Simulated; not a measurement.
# Collinear magnetic orders of 1 ML Co on Nb(110), 1 substrate layers, part 2 of 2

Aim: find out whether 1 ML Co on Nb(110), 1 substrate layers carries moments, and which collinear order costs least.

Plane-wave spin-polarised DFT; first run at PBE; each input names its own settings.

So far, largest site moment (μB): step 4 (start 1: ferro +) 1.32.

**5. Order 2, typed as antiferro q=(1/2,1/2,0) +−**

Level of this step: PBE; plane-wave spin-polarised DFT, collinear, PAW, self-consistent single point; PAW set soft_1.

Wavevectors q are in fractions of the reciprocal vectors of the first cell as typed.

Opposed moments come next; the k mesh has the same density, so that energies compare.

This order needs a doubled cell of 4 atoms.

input.yaml

```yaml
crystal:
  lattice:
    - [3.3279, -4.706362, 0.0]
    - [3.3279, 0.0, 0.0]
    - [0.0, 0.0, 16.114917]
  atoms:
    - { symbol: Nb, position: [0.0, 0.0, 0.44632309] }
    - { symbol: Nb, position: [0.5, 0.0, 0.44632309] }
    - { symbol: Co, position: [0.0, 0.5, 0.55367691], spin: 2.0 }
    - { symbol: Co, position: [0.5, 0.5, 0.55367691], spin: -2.0 }
magnetization:
  spin_polarized: true
kpoints:
  mp_grid: { grid: [7, 14, 1] }
hamiltonian:
  xc: pbe
  pseudopotentials: { kind: paw, paw: { folder: soft_1 } }
scf:
  occupations: { method: fermi_dirac, width: 0.15 }
  lower_state_search: "off"
checkpoint:
  write: ground.run
  compress: false
  write_wavefunctions: false
  write_every: 100000
output:
  write_density: true
  write_potential: true
  elf: true
  volumetric_format: npy
```

Launch:

```sh
$ dft run input.yaml --threads 4 --pin off --max-ram 8192MiB --backend cpu --events-out ev --progress --plain --runs-dir out
```

Numbers of over 12 decimals in the logs are rounded to 6 here.

What it wrote:

```text
[...]
Crystal: 4 atoms, lattice volume = 252.397 Å³
Basis set: ecut = 420 eV, 4965 PW (Γ)
Bands: 40, of which v1, the nominal top of the filled ones, is band 30 counted from 1 (29 counted from 0)
Symmetry: 4 space group operations
[...]
k-points: 32 of 98
[...]
Starting moments: Σ|m| = 4 μB on 2 of 4 sites
Starting magnetic order: antiferromagnet; a translation exchanges its spin sublattices: spin-degenerate at every k-point
[...]
SCF iter   1: F=—  HF=-19360.788833 eV  |F-HF|=—  |Δ(HF+E_count)|=         —  Δρ=1.04e-1 (↑1.04e-1 ↓1.04e-1)  dr2=1.31e2  dr2_m=8.34e0  M=0.000 μB ∫|m|=0.953 μB  β_m=0.30  ethr=3.10e-3  ⟨swp⟩=8.1  Hψ=6109  notcnv=0
[...]
SCF iter  17: F=-19352.323787 eV  HF=-19352.323787 eV  |F-HF|=8.19e-8  |Δ(HF+E_count)|=   1.90e-6  Δρ=2.88e-6 (↑2.88e-6 ↓2.88e-6)  dr2=1.99e-8  dr2_m=1.31e-8  M=0.000 μB ∫|m|=2.816 μB  ethr=1.67e-10  ⟨swp⟩=5.5  Hψ=5313  notcnv=0
SCF 1 converged in 17 iterations: F = -19352.323787 eV  dr2 = 1.99e-8
[...]
WARN: The output density's exchange-correlation potential varies sharply where the density is thin. Do not read a vacuum level from v_tot or v_xc, or from such a field of the output density. On a cell that repeats whose density bears no net charge and no dipole along the vacuum's axis use v_es (v_loc + v_h of the components); under efield.dipole_correction with no amplitude use v_es + v_field, which holds any externa [...]
SCF converged after 17 iterations
Magnetization: 0.0000 μB (30.0000 up, 30.0000 down)
Absolute magnetization: 2.8169 μB (∫|ρ↑−ρ↓|, with the PAW one-centre terms)
[...]
Per-site moments (μB) at R_I (Å): [(-0.127695, 0.990139), (0.127695, 0.990139), (1.080801, 0.990139), (-1.080801, 0.990139)]
Free energy (F): -19352.323787 eV
[...]
Internal energy: -19351.700979 eV  (E = F + TS)
E sigma→0 (E₀):  -19352.012383 eV
Entropy (-TS):   -0.622808 eV (-155.702 meV/atom)
Fermi energy:    1.032679 eV
[...]
--- Band table (eV; the first three rows and the last of 64) ---
  k-point 0 ↑: bands = [... 26 lower, -0.0584, 0.2263, 0.7483, 0.9006, 1.1236, 1.2649, 2.6951, 3.0161, ... 6 higher]
  k-point 1 ↑: bands = [... 26 lower, 0.0084, 0.1574, 0.7746, 0.9326, 1.1412, 1.2904, 2.5641, 2.8439, ... 6 higher]
  k-point 2 ↑: bands = [... 26 lower, 0.0112, 0.1729, 0.8485, 1.0099, 1.1784, 1.3625, 2.2537, 2.3344, ... 6 higher]
  k-point 31 ↓: bands = [... 26 lower, -0.2467, 0.2341, 0.4123, 0.6119, 1.2364, 1.4080, 1.8888, 2.0147, ... 6 higher]
```

Wall time 16 s (4 threads of Arm Neoverse V1, shared host); peak memory 0.95 GiB; 60 s of CPU time.

Site moment by atom:

```csv
atom,site moment (μB)
Nb1,-0.13
Nb2,0.13
Co3,1.08
Co4,-1.08
```

The run ends antiferromagnetic, with moments up to 1.08 μB, 27.4 meV an atom above the first run in free energy.

**6. Start 3: antiferro q=(0,1/2,0) +−**

A self-consistent run from these starting moments shows which magnetic state they lead to.

The cell is doubled to 4 atoms to hold this order.

This run holds the same structure in another cell (a 5.764 → 2.882 Å, b 3.328 → 5.764 Å, γ 54.7 → 109.5°).

input.yaml, the sections that differ from step 5:

```yaml
crystal:
  lattice:
    - [1.66395, -2.353181, 0.0]
    - [3.3279, 4.706362, 0.0]
    - [0.0, 0.0, 16.114917]
  atoms:
    - { symbol: Nb, position: [0.0, 0.0, 0.44632309] }
    - { symbol: Nb, position: [0.0, 0.5, 0.44632309] }
    - { symbol: Co, position: [0.5, 0.25, 0.55367691], spin: 2.0 }
    - { symbol: Co, position: [0.5, 0.75, 0.55367691], spin: -2.0 }
kpoints:
  mp_grid: { grid: [14, 7, 1] }
# magnetization, hamiltonian, scf, checkpoint: as in step 5
# output: removed
```

What it wrote:

```text
[...]
Crystal: 4 atoms, lattice volume = 252.397 Å³
Basis set: ecut = 420 eV, 4937 PW (Γ)
Bands: 40, of which v1, the nominal top of the filled ones, is band 30 counted from 1 (29 counted from 0)
Symmetry: 2 space group operations
[...]
k-points: 50 of 98
[...]
Starting moments: Σ|m| = 4 μB on 2 of 4 sites
[...]
Absolute magnetization: 2.6726 μB (∫|ρ↑−ρ↓|, with the PAW one-centre terms)
[...]
Per-site moments (μB) at R_I (Å): [(7.874338562009156e-17, 0.990139), (-5.0663250801876445e-17, 0.990139), (1.115499, 0.990139), (-1.115499, 0.990139)]
Free energy (F): -19352.321695 eV
[...]
Internal energy: -19351.721471 eV  (E = F + TS)
E sigma→0 (E₀):  -19352.021583 eV
Entropy (-TS):   -0.600224 eV (-150.056 meV/atom)
Fermi energy:    1.016477 eV
[...]
[key lines of the parts left out:]
SCF converged after 20 iterations
Magnetization: 0.0000 μB (30.0000 up, 30.0000 down)
```

Elapsed: 20 s, on 4 threads; peak memory 0.91 GiB; 79 s of CPU time.

Site moment by atom:

```csv
atom,site moment (μB)
Nb1,0.00
Nb2,0.00
Co3,1.12
Co4,-1.12
```

The run ends antiferromagnetic, with moments up to 1.12 μB, 27.9 meV an atom above the first run in free energy.

**7. Energies of the orders**

Lowest of the starts tried; no proof of the ground state. Ranking, by row:

```csv
typed order,final state,order kept,energy over the lowest (meV an atom),energy (meV a magnetic atom),largest moment (μB),net moment (μB a cell),atoms
ferro +,ferromagnetic,yes,0,0,1.316,1.57,2
"antiferro q=(1/2,1/2,0) +-",antiferromagnetic,yes,27.38,54.75,1.081,0,4
"antiferro q=(0,1/2,0) +-",antiferromagnetic,yes,27.9,55.8,1.115,0,4
```

**8. Do the couplings give these energies?**

Couplings from a run on the lowest state (constrained moments), for some of the shells:

```csv
pair,distance (Å),mean J (meV),range within the shell (meV)
Co–Co,2.88,6.21,0
Co–Co,3.33,1.17,0
Co–Co,4.71,5.73,0
Co–Co,5.52,1.31,0
Co–Co,5.76,0.129,0
```

With E = −Σ J e·e over ordered pairs, summed pair by pair out to 6.66 Å, the orders cost (meV a magnetic atom):

```csv
typed order,self-consistent,from the couplings
ferro +,0.0,0.0
"antiferro q=(1/2,1/2,0) +-",54.8,60.2
"antiferro q=(0,1/2,0) +-",55.8,57.7
```

**9. What came out**

| Property | Result |
| --- | --- |
| lowest state found | ferromagnetic (typed ferro +) |
| largest site moment in that state | 1.32 μB |
| net moment a cell in that state | 1.57 μB |
| next state | antiferromagnetic, 54.8 meV a magnetic atom higher |

**Reading.** Of the runs that finished, the ferromagnetic state from the start «ferro +» lies lowest, with moments up to 1.32 μB, 55 meV a magnetic atom below the next, an antiferromagnetic state. The couplings rank the orders otherwise than the self-consistent runs; why was not tested. These are free energies at a smearing of 0.15 eV.

What this leaves open: Only free energies at a smearing of 0.15 eV are compared; with states at the Fermi level the differences shift at zero width. Only the starts of this study were tried; further patterns, canted and longer-period orders are not in the ranking. The program's own search for lower states was off in the run that this rests on.

[Logs and program files are shortened in this print: banners, set-up blocks, solver, clock and traceback lines can be left out without a mark of their own.]

[Logs are printed without paths, hosts, clocks, repeated set-up lines and the standing remarks that a program may print on its own settings, such as how far it seeks lower states.]

[Hosts, paths, dates, database ids (printed as entryN), source tags and the programs' standing remarks are cut or masked in the printed files.]

[Where a cell is said to come from a database of computed structures, the database is the Materials Project.]
